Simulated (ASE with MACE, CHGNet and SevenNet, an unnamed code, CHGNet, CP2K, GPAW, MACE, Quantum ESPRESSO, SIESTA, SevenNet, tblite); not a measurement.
**Running random packing of B74C26 (at. %) (103 atoms) with machine-learned potentials**

Wanted: machine-learned potentials inputs and outputs for random packing of B74C26 (at. %) (103 atoms), checked against a plane-wave reference.

Program: ASE with MACE, CHGNet and SevenNet. Level of theory: the method is named at each step. Results are calculated unless marked as measured.

**1. The structure**

The cell holds 103 atoms: 76 B and 27 C. Its edges and angles: a = 9.542 Å, b = 9.542 Å, c = 9.542 Å, α = 90.0°, β = 90.0°, γ = 90.0°. 103 atoms (76 B, 27 C) packed at random in a cube at 2.19 g/cm³ and pushed apart as soft spheres; a start for melting by ab initio MD, not an equilibrated structure. Then every atom was moved at random, 0.05 Å r.m.s. a Cartesian component.

The yardstick, on the same geometry:

| Property | Result |
| --- | --- |
| method | Kohn-Sham DFT, PBE, SSSP efficiency 1.3.0 pseudopotentials, plane waves (Quantum ESPRESSO 7.5); sssp-pbe-1.3.0-efficiency, cutoffs 45/360 Ry, Γ point |
| r.m.s. force component | 1.344 eV/Å |
| longest force | 5.614 eV/Å |
| pressure | -21.73 GPa |
| time | 3.2 min on 2 MPI ranks of Arm Neoverse N1, shared host |
| CPU time | 6.4 min |

**2. MACE MP-0b2 small potential**

Method: machine-learned interatomic potential MACE MP-0b2 small, trained on PBE(+U) plane-wave data.

File run.py:

```python
import numpy as np
from ase.io import read
import mlip  # loads the published weights by name

atoms = read("structure.xyz")
atoms.calc = mlip.calc("mace-mp-0b2-small")
energy = atoms.get_potential_energy()
forces = atoms.get_forces()
print(f"energy {energy:.6f} eV")
print("forces (eV/A)")
for i, (a, f) in enumerate(zip(atoms, forces)):
    print(f"{i:4d} {a.symbol:2s} {f[0]:10.5f} {f[1]:10.5f} {f[2]:10.5f}")
stress = -atoms.get_stress(voigt=False) * 160.21766
print("stress (GPa, compression positive)")
for row in stress:
    print(" ".join(f"{x:10.4f}" for x in row))
```

File structure.xyz:

```xyz
103
Lattice="9.54210 0.00000 0.00000 0.00000 9.54210 0.00000 0.00000 0.00000 9.54210" Properties=species:S:1:pos:R:3 pbc="T T T"
B 4.60826 4.75273 1.51424
B 6.40323 0.45621 0.91785
B 6.95810 5.76839 1.45507
B 5.74692 6.87270 2.34640
B 8.13932 0.83932 8.72320
B 3.68325 9.34925 8.98255
B 0.46833 1.51252 3.19508
B 2.57179 6.16735 1.05564
B 1.65059 1.48084 0.08168
B 6.48624 1.23599 3.73096
B 5.48509 0.31479 6.85371
B 2.45117 4.77086 4.94395
B 3.81903 0.18989 1.93304
B 4.43708 2.05002 3.31349
B 8.76308 3.12704 9.20927
B 2.78601 5.25493 2.81158
B 7.77481 9.04200 5.69062
B 9.24248 4.62506 4.22352
B 3.46626 6.23920 6.78004
B 7.43616 2.98811 8.03464
B 8.42472 1.75718 0.76241
B 3.66006 2.72589 9.14419
B 5.38060 3.27284 2.71893
B 4.00005 6.66678 2.38543
B 1.82550 3.06445 5.09023
B 0.53197 7.36297 3.14641
B 1.94907 2.70614 7.01115
B 2.07083 6.88548 8.29399
B 4.36246 5.40598 4.97315
B 2.30098 1.14248 2.42856
B 8.70383 3.99671 7.68483
B 4.23717 1.37072 8.06832
B 2.58114 4.89767 6.71678
B 8.45401 7.18472 0.45001
B 1.19314 0.04685 3.42361
B 0.43751 1.08914 5.54615
B 2.66902 7.70191 2.08924
B 6.90552 3.82495 4.52830
B 7.44656 5.91820 6.95333
B 4.20492 2.59717 1.36805
B 1.97187 6.96344 6.16649
B 2.08428 8.75908 4.59109
B 6.32947 4.88069 6.37851
B 2.45871 4.60282 9.03169
B 0.49218 2.45785 1.37664
B 7.76765 2.57589 3.42638
B 8.65898 7.88826 4.16608
B 1.73494 8.47997 7.91584
B 9.09744 3.58907 1.75021
B 0.74486 4.10148 8.81041
B 8.57367 8.77005 2.46272
B 0.99505 5.11409 3.08363
B 0.44209 8.77549 8.82606
B 5.26552 1.97684 6.40991
B 4.88059 0.87358 0.11880
B 1.56214 4.77725 1.11251
[... 43 atom lines left out ...]
C 6.85943 7.08949 8.08235
C 1.80556 0.30182 6.99216
C 0.65917 7.66832 5.38022
C 5.29090 5.04205 3.42351
```

Command:

```console
OMP_NUM_THREADS=1 python run.py > output.txt
```

The program printed:

```text
energy -578.856164 eV
forces (eV/A)
   0 B    -0.85604    1.10464    1.08016
   1 B    -1.47505    0.56726   -0.33458
   2 B     0.51555   -1.19863   -0.13234
   3 B     0.67020   -2.42961    0.75861
   4 B    -0.43423   -0.64144   -0.03058
   5 B     1.46780    0.78245   -0.53055
   6 B    -0.34208    1.13246   -1.42697
   7 B     1.73429    0.65576   -0.46694
   8 B    -0.59139    0.50311    0.73985
   9 B    -0.25039   -0.79199   -1.12432
  10 B    -1.66508    0.69967    0.64515
  11 B     0.89663    0.54075   -0.50888
  12 B     0.46484    0.06461   -0.29526
  13 B    -0.71960    0.07407    1.71477
  14 B     0.79773    0.28239   -0.20930
  15 B     0.08085    0.82202   -1.86613
  16 B     2.21824   -2.24963    0.08369
  17 B    -1.30695    2.51132    0.91806
  18 B     2.37725    1.21465    0.87475
  19 B    -1.92822    0.14565    0.34203
  20 B     0.69647   -1.42589   -0.43203
  21 B    -0.41735   -0.20487   -1.06862
  22 B     0.08206    1.55169    0.50846
  23 B    -0.95108   -1.12540   -0.42828
[...]
95 C    -1.23981    0.01947    2.08038
  96 C     1.67981    3.32535   -0.84309
  97 C     2.90745    1.25328   -0.86214
  98 C     0.91491    0.61203    1.05155
  99 C     3.03993    2.40144   -2.17306
 100 C     0.35080   -0.10288   -2.27989
 101 C     0.72037   -1.80160   -0.10426
 102 C     0.04838   -2.76330    1.10979
stress (GPa, compression positive)
  -23.8586     2.7452     1.1458
    2.7452   -26.1063     2.7682
    1.1458     2.7682   -33.8292
```

Hardware: 1 thread of Arm Neoverse N1, shared host.

Banners, paths, timers and routine set-up lines are dropped from the logs unmarked, and long logs keep their key lines alone; longer cuts are marked.

Against the reference:

| Property | Result |
| --- | --- |
| r.m.s. force component | 1.423 eV/Å |
| r.m.s. difference of force components | 701.1 meV/Å |
| longest difference of force vectors | 2436 meV/Å |
| force difference over r.m.s. force | 52.17 % |
| slope of forces against the reference's | 0.9245 |
| correlation of force components | 0.8731 |
| pressure | -27.93 GPa |
| pressure difference | -6.204 GPa |

Length of the force difference by element (eV/Å):

```csv
element,atoms,mean,most
B,76,1.1,2.4
C,27,1.3,2.2
```

The surroundings of B31, picked at random, nearest first, numbered as they follow in the input and with coordinates relative to it.

```
atom      x      y      z  distance (Å)     Fx     Fy  Fz (eV/Å)
 B31   0.00   0.00   0.00          0.00  -0.24  -0.50       0.34
 B74   1.32   0.96  -0.26          1.65   0.46   1.01      -3.97
 B20  -1.27  -1.01   0.35          1.66  -1.93   0.15       0.34
 B58   0.85  -0.40  -1.46          1.74   1.77   0.41      -0.81
 B15   0.06  -0.87   1.52          1.76   0.80   0.28      -0.21
 B50   1.58   0.10   1.13          1.95   0.16   0.22       0.16
 B72   0.41   1.08   1.90          2.22   0.04   0.15       0.44
 C98   1.22  -1.86  -0.08          2.22   2.91   1.25      -0.86
 B39  -1.26   1.92  -0.73          2.41   1.41   1.63       1.44
 B59  -1.90  -0.96  -1.36          2.53  -1.52   0.42       0.45
```

Atoms are counted from 1 here, from 0 in the log.

Forces lie 52 % from the reference's.

**3. CHGNet 0.3.0 potential**

Method: machine-learned interatomic potential CHGNet 0.3.0, trained on PBE(+U) plane-wave data.

run.py: that of step 2 with these lines changed.

```diff
@@ -5,3 +5,3 @@
 atoms = read("structure.xyz")
-atoms.calc = mlip.calc("mace-mp-0b2-small")
+atoms.calc = mlip.calc("chgnet-0.3.0")
 energy = atoms.get_potential_energy()
```

structure.xyz is that of step 2.

The program printed:

```text
CHGNet v0.3.0 initialized with 412,525 parameters
CHGNet will run on cpu
energy -587.293152 eV
forces (eV/A)
   0 B     0.16259    1.44508    2.69037
   1 B    -0.90810    0.80373   -0.44165
   2 B     0.25283   -0.48425    0.51292
   3 B     1.65785   -1.70413    0.21170
   4 B    -0.06029   -0.10420    0.41415
   5 B     0.82981   -0.32151   -1.14718
   6 B    -0.69967    0.04972   -0.22813
   7 B     2.29961    1.49465   -0.69009
   8 B    -0.71694    0.74815    1.14389
   9 B     0.57167   -0.86767   -0.69734
  10 B    -1.26124   -0.27973    0.46264
  11 B     0.40734    0.27206   -1.05258
  12 B    -0.80991   -0.79086    0.45286
  13 B    -1.56732   -0.56768    2.23862
  14 B     0.59413   -0.35041    0.12254
  15 B     0.63755    0.54261   -2.04299
  16 B     0.33053   -2.40410    0.06475
  17 B    -0.62072    1.19022    1.03034
  18 B     2.87209    1.22592    1.17489
  19 B    -1.76393   -0.06329    1.10378
  20 B     0.34586   -1.06181   -1.10578
  21 B    -0.36345   -0.11499   -0.82286
  22 B    -0.22397    3.21144    0.20487
  23 B    -0.87282   -1.28176    0.03284
[...]
95 C    -0.84937   -0.15572    0.27287
  96 C     2.16835    4.05461   -1.80096
  97 C     2.30434    2.60950   -1.30042
  98 C     0.42655   -1.25092    0.19559
  99 C     1.48599    2.25695   -2.13542
 100 C    -0.53616   -0.63124   -1.22192
 101 C     0.70792   -1.42008   -0.46708
 102 C    -1.78951   -1.71826    0.26842
stress (GPa, compression positive)
  -17.8945     4.4004     2.0060
    4.4004   -20.4295     4.1638
    2.0060     4.1638   -25.7209
```

Against the reference:

- r.m.s. force component: 1.408 eV/Å
- r.m.s. difference of force components: 681.2 meV/Å
- longest difference of force vectors: 2244 meV/Å
- force difference over r.m.s. force: 50.69 %
- slope of forces against the reference's: 0.9205
- correlation of force components: 0.8785
- pressure: -21.35 GPa
- pressure difference: 0.3794 GPa

Against the first run (52 %), the force difference from the reference is 51 %.

**4. SevenNet l3i5 potential**

Method: machine-learned interatomic potential SevenNet l3i5, trained on PBE(+U) plane-wave data.

run.py: that of step 3 with these lines changed.

```diff
@@ -5,3 +5,3 @@
 atoms = read("structure.xyz")
-atoms.calc = mlip.calc("chgnet-0.3.0")
+atoms.calc = mlip.calc("7net-l3i5")
 energy = atoms.get_potential_energy()
```

structure.xyz is that of step 3.

The program printed:

```text
energy -574.453552 eV
forces (eV/A)
   0 B     0.21940    1.12508    1.73066
   1 B    -1.55156    0.43515    0.55576
   2 B    -0.13576   -1.23865    0.89319
   3 B     1.67595   -2.29900    1.09099
   4 B     0.03684   -0.13186   -0.76617
   5 B     0.35981    0.07064   -0.73513
   6 B     0.01994    1.07760   -1.24117
   7 B     1.07701    0.82285   -1.63430
   8 B    -0.22082    0.19285    1.05053
   9 B    -0.29545   -1.56627   -0.66809
  10 B    -0.73587    0.00032    0.97430
  11 B     0.67472    0.54859   -0.38579
  12 B    -1.21130   -0.55768    1.00524
  13 B    -1.68688   -0.01821    2.78078
  14 B     0.49297   -0.17362   -0.49908
  15 B     0.59385    0.65001   -1.36486
  16 B     0.38850   -2.68652   -0.01921
  17 B    -1.08372    1.43164    1.30097
  18 B     3.09797    1.12859    0.78694
  19 B    -2.09505   -0.48500    0.07666
  20 B     0.39765   -2.42824   -0.40593
  21 B    -0.86741    0.11701   -0.19008
  22 B     0.58465    3.02654   -0.92738
  23 B    -1.05142   -0.52736    0.08989
[...]
95 C    -1.04833    0.34277    0.98367
  96 C     1.21775    2.77934   -0.76426
  97 C     2.97735    3.08937    0.03207
  98 C     1.24945   -1.45585    0.31279
  99 C     1.43390    2.19313   -2.84313
 100 C    -0.28649   -1.52433   -1.14601
 101 C     0.63166   -1.44207   -0.06118
 102 C    -1.13963   -2.43982    1.26999
stress (GPa, compression positive)
  -18.7083     3.6175     1.5436
    3.6175   -22.2005     3.6252
    1.5436     3.6252   -28.9330
```

Against the reference:

| Item | Value |
| --- | --- |
| r.m.s. force component | 1.451 eV/Å |
| r.m.s. difference of force components | 645.9 meV/Å |
| longest difference of force vectors | 2575 meV/Å |
| force difference over r.m.s. force | 48.07 % |
| slope of forces against the reference's | 0.9672 |
| correlation of force components | 0.8959 |
| pressure | -23.28 GPa |
| pressure difference | -1.553 GPa |

Against the first run (52 %), the force difference from the reference is 48 %.

**5. All runs compared**

Differences are against the plane-wave reference, forces as r.m.s. over components; share is that over the reference's r.m.s. force, slope the least-squares factor from reference forces to these. Total energies of different programs have different zeros and aren't compared.

| run | Δ force, r.m.s. (meV/Å) | share (%) | slope | Δ pressure (GPa) | cores | CPU time | memory (GiB) |
| --- | --- | --- | --- | --- | --- | --- | --- |
| reference | - | - | - | - | 2 | 6.4 min | 1.8 |
| MACE MP-0b2 small potential | 701 | 52.2 | 0.924 | -6.20 | 1 | - | - |
| CHGNet 0.3.0 potential | 681 | 50.7 | 0.920 | 0.379 | 1 | - | - |
| SevenNet l3i5 potential | 646 | 48.1 | 0.967 | -1.55 | 1 | - | - |

CPU time is summed over cores on a shared host, where runs went side by side, so it is rough. Memory under MPI is the largest rank's times the ranks.

A second geometry, displaced anew (every atom was moved at random, 0.08 Å r.m.s. a Cartesian component), gives an energy difference that all programs can be tested on. The reference puts it at -3.801 meV/atom.

| run | energy less the first geometry's (meV/atom) | error (meV/atom) | force share at the second geometry (%) |
| --- | --- | --- | --- |
| MACE MP-0b2 small potential | -7.735 | -3.93 | 51.6 |
| CHGNet 0.3.0 potential | -14.91 | -11.1 | 48.8 |
| SevenNet l3i5 potential | -4.908 | -1.11 | 47.3 |

**6. Outcome**

```
nearest in forces : SevenNet l3i5 potential, 48 %
```

**Reading.** Machine-learned potentials differ by 48 % (SevenNet l3i5 potential) to 52 % (MACE MP-0b2 small potential); they were trained on other programs' data. The energy difference between the two geometries, -3.80 meV/atom in the reference, is met best by SevenNet l3i5 potential (-1.11) and worst by CHGNet 0.3.0 potential (-11.1). The reference's pressure holds the uncorrected Pulay stress of its 45 Ry basis, so small pressure differences, and their order, may be the reference's own error. Machine-learned potentials mimic data converged in k, so the reference's own k-point error enters their differences. The reference's stress is far from hydrostatic: its diagonal is -18.4, -21.0, -25.9 GPa, compression counted positive. The reference's pressure of -22 GPa says that the cell would shrink at this level of theory. The electronic-structure runs sample only Γ, in a cell whose shortest periodic width is 10 Å, which is coarse for a cell with partly filled levels.

[Also dropped from logs without a mark: logging warnings of Python, and SIESTA's first energy breakdown and zero terms.]

[Logs are printed without paths, hosts, clocks, repeated set-up lines and the standing remarks that a program may print on its own settings, such as how far it seeks lower states.]

[Hosts, paths, dates, database ids (printed as entryN), source tags and the programs' standing remarks are cut or masked in the printed files.]
